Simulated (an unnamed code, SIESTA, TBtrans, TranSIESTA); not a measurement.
# Al chain with an O atom bridging one bond (relaxed at zero bias, lead layers held): electron transport, part 3 of 4

A study of how the conductance of Al chain with an O atom bridging one bond (relaxed at zero bias, lead layers held) changes with the level of theory. The current runs along the third cell vector; the first and last atoms are layers of the leads.

SIESTA 5.4.2, the unnamed code, TranSIESTA 5.4.2 and TBtrans 5.4.2; PBE, numerical atomic orbitals (DZP), PseudoDojo norm-conserving files converted to PSML; other levels are named step by step (the session's first sound run).

So far, transmission at the Fermi level: step 3 (the same cell by plane waves) 3.3e-4.

## Step 6: T(E) at 0 V, case PBE, DZP

This step: PBE, numerical atomic orbitals (DZP), PseudoDojo norm-conserving files converted to PSML; open system by non-equilibrium Green functions (TBtrans 5.4.2).

With the Hamiltonian fixed, the transmission follows on an energy grid along the real axis; no further self-consistency is needed.

File TBT.fdf:

```
TS.Voltage 0 eV
%block TBT.k
  1 0 0 0.0
  0 1 0 0.0
  0 0 1 0.0
%endblock TBT.k
%block TBT.Contour.line
  from -2.0125 eV to 2.0125 eV
  delta 0.025 eV
  method mid-rule
%endblock TBT.Contour.line
TBT.T.Bulk true
TBT.DOS.Gf true
TBT.T.Eig 3
TBT.Elecs.Eta 0.0001 eV
TBT.DOS.A true
TBT.Current.Orb true
%include DEV.fdf
```

Run with:

```
> OMP_NUM_THREADS=1 mpirun -n 2 tbtrans TBT.fdf > dzp.tbt0.out
```

Output:

```text
[set-up: chosen lines alone; mixer, timer, moment and ruler lines and repeats of a warning are left out throughout]
                           *  WELCOME TO TBtrans  *
reinit: Reading from file TBT.fdf
reinit: System Label: DEV
tbt: Number of transport k-points = 1
tbt: Electronic temperature (reference)             =  300.0000 K
tbt: No applied bias
tbt:           >> Electrodes <<
tbt: >> Left
tbt:   Chemical shift                               =    0.000000 eV
tbt:   Electronic temperature                       =  300.000000 K
tbt:   Electrode self-energy imaginary Eta          =  0.1000E-03 eV
tbt: >> Right
tbt:   Chemical shift                               =    0.000000 eV
tbt:   Electronic temperature                       =  300.000000 K
tbt:   Electrode self-energy imaginary Eta          =  0.1000E-03 eV
ts:              >> TBtrans contour <<
 Left principal cell is perfect!
 Right principal cell is perfect!
Region (5): [A]-device
  [ 5 -- 9 ]
  [ 1 -- 4 ]
  [ 5 -- 9 ]
  [ 10 -- 13 ]
  [ 5 -- 9 ]
Region (2): [TRI] device region
tbt: Estimated file size of DEV.TBT.nc: 2.752 MB
[...]
Currents (ensure entire Fermi function window):
Left -> Right, V [V] / I [A]:  0.00000     V /  0.00000     A
Left -> Right, V [V] / P [W]:  0.00000     V /  0.00000     W
```

This step gave:

| Item | Value |
| --- | --- |
| transmission at the Fermi level | 0.009572 |
| open channels of the lead | 1.998 |
| conductance | 0.009534 G₀ |
| thermopower | 36.76 μV/K |

One spin; set to 0 where a lead has no channel. Table of transmission by energy, zero at the Fermi level:

| energy (eV) | transmission |
| --- | --- |
| -2.000 | 0.153 |
| -1.900 | 0.142 |
| -1.800 | 0.130 |
| -1.700 | 0.116 |
| -1.600 | 0.0989 |
| -1.500 | 0.0778 |
| -1.400 | 0.0505 |
| -1.300 | 0.0135 |
| -1.200 | 0 |
| -1.100 | 0 |
| -1.000 | 0 |
| -0.900 | 0 |
| -0.800 | 0 |
| -0.700 | 0 |
| -0.600 | 0 |
| -0.500 | 0 |
| -0.400 | 0 |
| -0.300 | 0.0148 |
| -0.200 | 0.0173 |
| -0.100 | 0.0142 |
| 0.000 | 0.00957 |
| 0.100 | 0.00469 |
| 0.200 | 8.7e-4 |
| 0.300 | 7.6e-4 |
| 0.400 | 0.0123 |
| 0.500 | 0.0641 |
| 0.600 | 0.277 |
| 0.700 | 0.889 |
| 0.750 | 1.01 |
| 0.800 | 0.834 |
| 0.900 | 0.390 |
| 1.000 | 0.694 |
| 1.100 | 0.832 |
| 1.200 | 0.940 |
| 1.300 | 1.04 |
| 1.400 | 1.14 |
| 1.500 | 1.23 |
| 1.600 | 1.33 |
| 1.700 | 1.43 |
| 1.800 | 1.53 |
| 1.900 | 1.62 |
| 2.000 | 1.71 |

Mulliken DOS an atom, one spin over height of the atomic layer and energy from the Fermi level.

log10 of the mean of each cell in states/eV. Values, 12 rows by 5 columns:
```
-0.5 -0.4 -1.1 -0.4 -0.5
-0.5 -0.4 -1.1 -0.4 -0.5
-0.4 -0.4 -1.1 -0.4 -0.4
-0.3 -0.3 -1.2 -0.3 -0.3
-0.2 -0.4 -1.3 -0.4 -0.2
-0.1 -0.6 -1.3 -0.6 -0.1
-0.1 -0.7 -1.4 -0.7 -0.1
-1.1 -1.8 -2.3 -1.8 -1.1
-3.4 -2.9 -3.1 -2.9 -3.4
-2.3 -2.1 -2.2 -2.1 -2.3
-1.3 -1.2 -1.3 -1.2 -1.3
-1.1 -1.0 -1.0 -1.0 -1.1
```
Columns: height of the atomic layer (Å) from 10.8 to 18.2 (not evenly spaced); rows upwards: energy from the Fermi level (eV) from -2 to 2.

One spin. Table of open channels of the lead by energy, zero at the Fermi level:

| energy (eV) | open channels of the lead |
| --- | --- |
| -2.000 | 1.000 |
| -1.800 | 1.000 |
| -1.600 | 1.000 |
| -1.400 | 1.000 |
| -1.200 | 2.5e-7 |
| -1.000 | 1.1e-8 |
| -0.800 | 3.6e-9 |
| -0.600 | 3.4e-9 |
| -0.400 | 2.5e-6 |
| -0.200 | 2.00 |
| 0.000 | 2.00 |
| 0.200 | 2.00 |
| 0.400 | 2.00 |
| 0.600 | 2.00 |
| 0.800 | 2.00 |
| 1.000 | 3.00 |
| 1.200 | 3.00 |
| 1.400 | 3.00 |
| 1.600 | 3.00 |
| 1.800 | 3.00 |
| 2.000 | 3.00 |

One spin; device region. Table of density of states, device by energy, zero at the Fermi level; read off at these points:

| energy (eV) | density of states, device (states/eV) |
| --- | --- |
| -2.00 | 0.505 |
| -1.90 | 0.468 |
| -1.80 | 0.428 |
| -1.70 | 0.385 |
| -1.60 | 0.339 |
| -1.50 | 0.285 |
| -1.40 | 0.218 |
| -1.30 | 0.107 |
| -1.20 | 2.4e-4 |
| -1.10 | 2.2e-4 |
| -1.00 | 2.4e-4 |
| -0.90 | 3.0e-4 |
| -0.80 | 5.6e-4 |
| -0.70 | 0.00579 |
| -0.60 | 0.00169 |
| -0.50 | 5.5e-4 |
| -0.40 | 0.00150 |
| -0.30 | 2.06 |
| -0.20 | 2.28 |
| -0.18 | 2.28 |
| -0.10 | 2.25 |
| 0.00 | 2.16 |
| 0.10 | 2.07 |
| 0.20 | 1.99 |
| 0.30 | 1.95 |
| 0.40 | 1.95 |
| 0.50 | 2.05 |
| 0.60 | 2.38 |
| 0.70 | 2.86 |
| 0.80 | 2.09 |
| 0.90 | 1.51 |
| 1.00 | 1.59 |
| 1.10 | 1.58 |
| 1.20 | 1.56 |
| 1.30 | 1.55 |
| 1.40 | 1.54 |
| 1.50 | 1.53 |
| 1.60 | 1.53 |
| 1.70 | 1.52 |
| 1.80 | 1.52 |
| 1.90 | 1.51 |
| 2.00 | 1.50 |

The eigenchannel transmission by energy, zero at the Fermi level:

| energy (eV) | channel 1 | channel 2 | channel 3 |
| --- | --- | --- | --- |
| -2.000 | 0.153 | 1.1e-10 | 1.3e-13 |
| -1.900 | 0.142 | 1.1e-10 | 1.3e-13 |
| -1.800 | 0.130 | 1.1e-10 | 1.3e-13 |
| -1.700 | 0.116 | 1.2e-10 | 1.3e-13 |
| -1.600 | 0.0989 | 1.2e-10 | 1.3e-13 |
| -1.500 | 0.0778 | 1.2e-10 | 1.3e-13 |
| -1.400 | 0.0505 | 1.2e-10 | 1.3e-13 |
| -1.300 | 0.0135 | 1.2e-10 | 1.3e-13 |
| -1.200 | 1.2e-8 | 1.1e-10 | 1.7e-13 |
| -1.100 | 5.6e-9 | 1.1e-10 | 3.4e-13 |
| -1.000 | 5.3e-9 | 1.1e-10 | 7.5e-13 |
| -0.900 | 7.6e-9 | 1.0e-10 | 1.7e-12 |
| -0.800 | 1.9e-8 | 1.0e-10 | 4.5e-12 |
| -0.700 | 2.6e-7 | 9.8e-11 | 1.3e-11 |
| -0.600 | 6.8e-8 | 9.6e-11 | 5.1e-11 |
| -0.500 | 1.2e-8 | 3.1e-10 | 9.4e-11 |
| -0.400 | 9.3e-9 | 8.7e-9 | 1.8e-9 |
| -0.300 | 0.00997 | 0.00484 | 1.4e-8 |
| -0.200 | 0.0125 | 0.00482 | 1.3e-8 |
| -0.100 | 0.0108 | 0.00349 | 1.6e-8 |
| 0.000 | 0.00748 | 0.00209 | 2.4e-8 |
| 0.100 | 0.00376 | 9.3e-4 | 5.6e-8 |
| 0.200 | 6.8e-4 | 1.9e-4 | 4.1e-7 |
| 0.300 | 7.4e-4 | 2.4e-5 | 5.7e-7 |
| 0.400 | 0.0116 | 6.7e-4 | 6.5e-8 |
| 0.500 | 0.0617 | 0.00244 | 2.8e-8 |
| 0.600 | 0.271 | 0.00579 | 1.9e-8 |
| 0.700 | 0.878 | 0.0113 | 1.8e-8 |
| 0.800 | 0.814 | 0.0197 | 2.9e-8 |
| 0.900 | 0.357 | 0.0320 | 0.00144 |
| 1.000 | 0.605 | 0.0494 | 0.0395 |
| 1.100 | 0.706 | 0.0729 | 0.0533 |
| 1.200 | 0.773 | 0.104 | 0.0630 |
| 1.300 | 0.824 | 0.143 | 0.0715 |
| 1.400 | 0.865 | 0.192 | 0.0797 |
| 1.500 | 0.898 | 0.248 | 0.0883 |
| 1.600 | 0.925 | 0.312 | 0.0975 |
| 1.700 | 0.946 | 0.380 | 0.107 |
| 1.800 | 0.963 | 0.449 | 0.118 |
| 1.900 | 0.975 | 0.516 | 0.130 |
| 2.000 | 0.985 | 0.579 | 0.144 |

The conductance is 0.00953 G0. The largest eigenchannels at the Fermi level pass 0.0075 and 0.0021. The thermopower is positive, since T(E) falls through the Fermi level. By hand: With G0 = 2e²/h = 77.48 µS, G = 0.00953 × 77.48 µS = 0.739 µS, a resistance of 1.35 MΩ. Mott's formula S = −(π²k²T/3e) d ln T/dE has the factor 7.33 µV/K × eV at 300 K; T(−0.05 eV) = 0.01201 and T(+0.05 eV) = 0.007090 give a slope of -5.27 per eV and S ≈ 38.6 µV/K, against 36.8 from the full integral.

## Step 7: Self-consistent junction, 0 V, case periodic cell

This step: PBE, numerical atomic orbitals (DZP), PseudoDojo norm-conserving files converted to PSML; periodic run of the junction (SIESTA 5.4.2).

Changed here: periodic cell. A periodic run needs no contour and no self-energies in its cycle; at zero bias it agrees with the open one where the leads screen well.

File DEV.fdf:

```
SystemLabel DEV
NumberOfAtoms 13
NumberOfSpecies 2
%block ChemicalSpeciesLabel
  1 13 Al
  2 8 O
%endblock ChemicalSpeciesLabel
LatticeConstant 1.0 Ang
%block LatticeVectors
  9.000000 0.000000 0.000000
  0.000000 9.000000 0.000000
  0.000000 0.000000 29.000000
%endblock LatticeVectors
AtomicCoordinatesFormat Ang
%block AtomicCoordinatesAndAtomicSpecies
  4.500000 4.500000 1.200000 1
  4.500000 4.500000 3.600000 1
  4.500000 4.500000 6.000000 1
  4.500000 4.500000 8.400000 1
  4.165775 4.500000 10.785714 1
  3.740552 4.499998 13.285010 1
  5.042047 4.499996 14.501866 2
  3.740151 4.500000 15.718018 1
  4.161304 4.500000 18.216467 1
  4.500000 4.500000 20.600000 1
  4.500000 4.500000 23.000000 1
  4.500000 4.500000 25.400000 1
  4.500000 4.500000 27.800000 1
%endblock AtomicCoordinatesAndAtomicSpecies
XC.Functional GGA
XC.Authors PBE
PAO.BasisSize DZP
PAO.EnergyShift 0.01 Ry
PAO.SplitNorm 0.15
Mesh.Cutoff 300 Ry
ElectronicTemperature 300 K
Spin non-polarized
MaxSCFIterations 200
SCF.MustConverge true
SCF.DM.Tolerance 0.0001
SCF.H.Tolerance 0.001 eV
SCF.Mixer.Method Pulay
SCF.Mixer.Weight 0.1
SCF.Mixer.History 10
WriteMullikenPop 1
%block kgrid.MonkhorstPack
  1 0 0 0.0
  0 1 0 0.0
  0 0 6 0.0
%endblock kgrid.MonkhorstPack
%block TS.Elecs
  Left
  Right
%endblock TS.Elecs
%block TS.Elec.Left
  HS ELEC.TSHS
  DM-init bulk
  chemical-potential Left
  semi-inf-direction -A3
  electrode-position 1
  bulk true
  Eta 0.0001 eV
  Out-of-core true
  tbt.Out-of-core false
%endblock TS.Elec.Left
%block TS.Elec.Right
  HS ELEC.TSHS
  DM-init bulk
  chemical-potential Right
  semi-inf-direction +A3
  electrode-position end -1
  bulk true
  Eta 0.0001 eV
  Out-of-core true
  tbt.Out-of-core false
%endblock TS.Elec.Right
%block TS.ChemPots
  Left
  Right
%endblock TS.ChemPots
%block TS.ChemPot.Left
  mu V/2
  contour.eq
    begin
      C-Left
      T-Left
    end
%endblock TS.ChemPot.Left
%block TS.Contour.C-Left
  part circle
  from -40.0 eV + V/2 to -10 kT + V/2
  points 25
  method g-legendre
%endblock TS.Contour.C-Left
%block TS.Contour.T-Left
  part tail
  from prev to inf
  points 10
  method g-fermi
%endblock TS.Contour.T-Left
%block TS.ChemPot.Right
  mu -V/2
  contour.eq
    begin
      C-Right
      T-Right
    end
%endblock TS.ChemPot.Right
%block TS.Contour.C-Right
  part circle
  from -40.0 eV - V/2 to -10 kT - V/2
  points 25
  method g-legendre
%endblock TS.Contour.C-Right
%block TS.Contour.T-Right
  part tail
  from prev to inf
  points 10
  method g-fermi
%endblock TS.Contour.T-Right
TS.Elecs.Neglect.Principal true
TS.Contours.Eq.Pole 2.5 eV
%block TS.Contours.nEq
  neq
%endblock TS.Contours.nEq
%block TS.Contour.nEq.neq
  part line
  from -|V|/2 - 5 kT to |V|/2 + 5 kT
  delta 0.02 eV
  method mid-rule
%endblock TS.Contour.nEq.neq
SaveElectrostaticPotential true
DM.UseSaveDM true
SolutionMethod diagon
TS.HS.Save true
```

Run with:

```
> OMP_NUM_THREADS=1 mpirun -n 2 siesta DEV.fdf > periodic.scf0.out
```

Output:

```text
[...]
initatomlists: Number of atoms, orbitals, and projectors:     13   169   229
siesta: k-grid: Number of k-points = 4
Attempting to read DM from file... Failed...
InitMesh: MESH = 96 x 96 x 320 = 2949120
[...]
iscf     Eharris(eV)        E_KS(eV)     FreeEng(eV)     dDmax    Ef(eV) dHmax(eV)
[...]
scf:   14    -1182.117724    -1182.117638    -1182.183258  0.003163 -3.870097  0.004136
   scf:   15    -1182.117650    -1182.117645    -1182.183260  0.000376 -3.870760  0.003871
   scf:   16    -1182.117621    -1182.117635    -1182.183263  0.000230 -3.871499  0.002508
   scf:   17    -1182.117635    -1182.117635    -1182.183264  0.000053 -3.871651  0.000498
[...]
SCF Convergence by DM+H criterion
max |DM_out - DM_in|         :     0.0000526409
max |H_out - H_in|      (eV) :     0.0004976989
SCF cycle converged after 17 iterations
siesta:         Total =   -1182.117635
siesta:         Fermi =      -3.871651
dhscf: Vacuum level (max, mean) =    0.467730   -0.013349 eV
Job completed
```

Counted from each run's Fermi level, the end layer's on-site energies lie 0.027 eV from those of the bulk electrode, a small step on average.

## Step 8: T(E) at 0 V, case periodic cell

This step: PBE, numerical atomic orbitals (DZP), PseudoDojo norm-conserving files converted to PSML; Hamiltonian of the periodic cell between leads' self-energies (TBtrans 5.4.2).

TBT.fdf, as its differences from that of step 6:

```diff
@@ -1,2 +1,3 @@
 TS.Voltage 0 eV
+TBT.HS DEV.TSHS
 %block TBT.k
```

Run with:

```
> OMP_NUM_THREADS=1 mpirun -n 2 tbtrans TBT.fdf > periodic.tbt0.out
```

Output:

```text
[set-up: chosen lines alone; mixer, timer, moment and ruler lines and repeats of a warning are left out throughout]
                           *  WELCOME TO TBtrans  *
reinit: Reading from file TBT.fdf
reinit: System Label: DEV
tbt: Number of transport k-points = 1
tbt: Electronic temperature (reference)             =  300.0000 K
tbt: No applied bias
tbt:           >> Electrodes <<
tbt: >> Left
tbt:   Chemical shift                               =    0.000000 eV
tbt:   Electronic temperature                       =  300.000000 K
[...]
tbt:   Chemical shift                               =    0.000000 eV
tbt:   Electronic temperature                       =  300.000000 K
tbt:   Electrode self-energy imaginary Eta          =  0.1000E-03 eV
ts:              >> TBtrans contour <<
 Left principal cell is perfect!
 Right principal cell is perfect!
Region (5): [A]-device
  [ 5 -- 9 ]
  [ 1 -- 4 ]
  [ 5 -- 9 ]
  [ 10 -- 13 ]
  [ 5 -- 9 ]
Region (2): [TRI] device region
tbt: Estimated file size of DEV.TBT.nc: 2.752 MB
[...]
Currents (ensure entire Fermi function window):
Left -> Right, V [V] / I [A]:  0.00000     V /  0.00000     A
Left -> Right, V [V] / P [W]:  0.00000     V /  0.00000     W
```

One spin; set to 0 where a lead has no channel. The transmission by energy, zero at the Fermi level:

energy (eV), transmission and a bar:
```
   -2.000       0.16 ###
   -1.900       0.15 ###
   -1.800       0.14 ##
   -1.700       0.12 ##
   -1.600       0.10 ##
   -1.500       0.08 #
   -1.400       0.05 #
   -1.300       0.01 
   -1.200       0.00 
   -1.100       0.00 
   -1.000       0.00 
   -0.900       0.00 
   -0.800       0.00 
   -0.700       0.00 
   -0.600       0.00 
   -0.500       0.00 
   -0.400       0.00 
   -0.300       0.01 
   -0.200       0.02 
   -0.100       0.01 
    0.000       0.01 
    0.100       0.01 
    0.200       0.00 
    0.300       0.00 
    0.400       0.00 
    0.500       0.03 #
    0.600       0.17 ###
    0.700       0.79 ##############
    0.750       1.01 ##################
    0.800       0.80 ##############
    0.900       0.33 ######
    1.000       0.65 ############
    1.100       0.79 ##############
    1.200       0.90 ################
    1.300       1.00 ##################
    1.400       1.10 ####################
    1.500       1.20 #####################
    1.600       1.30 #######################
    1.700       1.40 #########################
    1.800       1.50 ###########################
    1.900       1.60 ############################
    2.000       1.69 ##############################
```

The conductance is 0.00914 G0, 4.1 % under that of the case PBE, DZP. The largest eigenchannels at the Fermi level pass 0.0069 and 0.0023. The thermopower is positive, since T(E) falls through the Fermi level. By hand: Mott's formula S = −(π²k²T/3e) d ln T/dE has the factor 7.33 µV/K × eV at 300 K; T(−0.05 eV) = 0.01121 and T(+0.05 eV) = 0.007090 give a slope of -4.58 per eV and S ≈ 33.6 µV/K, against 32.5 from the full integral.

## Step 9: The junction at zero bias, case basis TZP

This step: PBE, numerical atomic orbitals (TZP), PseudoDojo norm-conserving files converted to PSML; open system by non-equilibrium Green functions (TranSIESTA 5.4.2).

Changed here: basis TZP. A smaller basis is cheaper as a rule and a larger one more complete; the conductance shows what that is worth. The electrode was run again at this level first.

DEV.fdf, as its differences from that of step 7:

```diff
@@ -31,3 +31,3 @@
 XC.Authors PBE
-PAO.BasisSize DZP
+PAO.BasisSize TZP
 PAO.EnergyShift 0.01 Ry
@@ -39,4 +39,6 @@
 SCF.MustConverge true
-SCF.DM.Tolerance 0.0001
-SCF.H.Tolerance 0.001 eV
+SCF.DM.Tolerance 0.002
+SCF.H.Tolerance 0.03 eV
+TS.SCF.DM.Tolerance 0.0001
+TS.SCF.H.Tolerance 2.205e-04 Ry
 SCF.Mixer.Method Pulay
@@ -133,3 +135,5 @@
 DM.UseSaveDM true
-SolutionMethod diagon
-TS.HS.Save true
+SolutionMethod transiesta
+TS.Voltage 0 eV
+TS.SCF.dQ.Converge false
+TS.Contours.nEq.Eta 0.005 eV
```

Run with:

```
> OMP_NUM_THREADS=1 mpirun -n 2 siesta DEV.fdf > tzp.scf0.out
```

Output:

```text
[...]
initatomlists: Number of atoms, orbitals, and projectors:     13   221   229
siesta: k-grid: Number of k-points = 4
ts: Voltage                                         =    0.0000 Volts
Attempting to read DM, EDM from TSDE file... Failed...
Attempting to read DM from file... Failed...
InitMesh: MESH = 96 x 96 x 320 = 2949120
[...]
iscf     Eharris(eV)        E_KS(eV)     FreeEng(eV)     dDmax    Ef(eV) dHmax(eV)
[...]
ts-scf:   10    -1426.831284    -1427.123919    -1427.123919  0.010257 -4.011141  0.100764
[...]
ts-q:    16.713    10.709     1.283    10.709     1.283 -0.114E-01
ts-scf:   13    -1427.289543    -1427.287981    -1427.287981  0.000077 -4.011141  0.001281
[...]
SCF Convergence by DM+H criterion
max |DM_out - DM_in|         :     0.0000772010
max |H_out - H_in|      (eV) :     0.0012814632
     Q(TS) - Q(dev)          :    -0.0113943971
SCF cycle converged after 13 iterations
Total charge                  [Q]  :     41.98861
Excess charge                [dQ]  : -1.13944E-02
siesta:         Total =   -1182.203269
siesta:         Fermi =      -4.011141
dhscf: Vacuum level (max, mean) =    0.312788   -0.153141 eV
Job completed
```

The open region is not held to a fixed charge; it ends 0.011 electron under neutrality, which is small.

## Step 10: T(E) at 0 V, case basis TZP

This step: PBE, numerical atomic orbitals (TZP), PseudoDojo norm-conserving files converted to PSML; open system by non-equilibrium Green functions (TBtrans 5.4.2).

TBT.fdf, as its differences from that of step 8:

```diff
@@ -1,3 +1,2 @@
 TS.Voltage 0 eV
-TBT.HS DEV.TSHS
 %block TBT.k
```

Run with:

```
> OMP_NUM_THREADS=1 mpirun -n 2 tbtrans TBT.fdf > tzp.tbt0.out
```

Output:

```text
[set-up: chosen lines alone; mixer, timer, moment and ruler lines and repeats of a warning are left out throughout]
                           *  WELCOME TO TBtrans  *
reinit: Reading from file TBT.fdf
reinit: System Label: DEV
tbt: Number of transport k-points = 1
tbt: Electronic temperature (reference)             =  300.0000 K
tbt: No applied bias
tbt:           >> Electrodes <<
tbt: >> Left
tbt:   Chemical shift                               =    0.000000 eV
tbt:   Electronic temperature                       =  300.000000 K
[...]
tbt:   Chemical shift                               =    0.000000 eV
tbt:   Electronic temperature                       =  300.000000 K
tbt:   Electrode self-energy imaginary Eta          =  0.1000E-03 eV
ts:              >> TBtrans contour <<
 Left principal cell is perfect!
 Right principal cell is perfect!
Region (5): [A]-device
  [ 5 -- 9 ]
  [ 1 -- 4 ]
  [ 5 -- 9 ]
  [ 10 -- 13 ]
  [ 5 -- 9 ]
Region (2): [TRI] device region
tbt: Estimated file size of DEV.TBT.nc: 4.622 MB
[...]
Currents (ensure entire Fermi function window):
Left -> Right, V [V] / I [A]:  0.00000     V /  0.00000     A
Left -> Right, V [V] / P [W]:  0.00000     V /  0.00000     W
```

One spin; set to 0 where a lead has no channel. Table of transmission by energy, zero at the Fermi level:

| energy (eV) | transmission |
| --- | --- |
| -2.000 | 0.151 |
| -1.800 | 0.129 |
| -1.600 | 0.0995 |
| -1.400 | 0.0527 |
| -1.200 | 0 |
| -1.000 | 0 |
| -0.800 | 0 |
| -0.600 | 0 |
| -0.400 | 0 |
| -0.200 | 0.0179 |
| 0.000 | 0.00980 |
| 0.200 | 8.9e-4 |
| 0.400 | 0.0130 |
| 0.600 | 0.298 |
| 0.725 | 1.01 |
| 0.800 | 0.793 |
| 1.000 | 0.696 |
| 1.200 | 0.939 |
| 1.400 | 1.13 |
| 1.600 | 1.33 |
| 1.800 | 1.53 |
| 2.000 | 1.70 |

The conductance is 0.00976 G0, 2.4 % over that of the case PBE, DZP. The largest eigenchannels at the Fermi level pass 0.0074 and 0.0024. The thermopower is positive, since T(E) falls through the Fermi level.

[end of part 3 of 4]

[Logs are printed without paths, hosts, clocks, repeated set-up lines and the standing remarks that a program may print on its own settings, such as how far it seeks lower states.]

[Hosts, paths, dates, database ids (printed as entryN), source tags and the programs' standing remarks are cut or masked in the printed files.]

[The hand estimate by Mott's formula is printed only where it lies within 25 % of the full integral.]
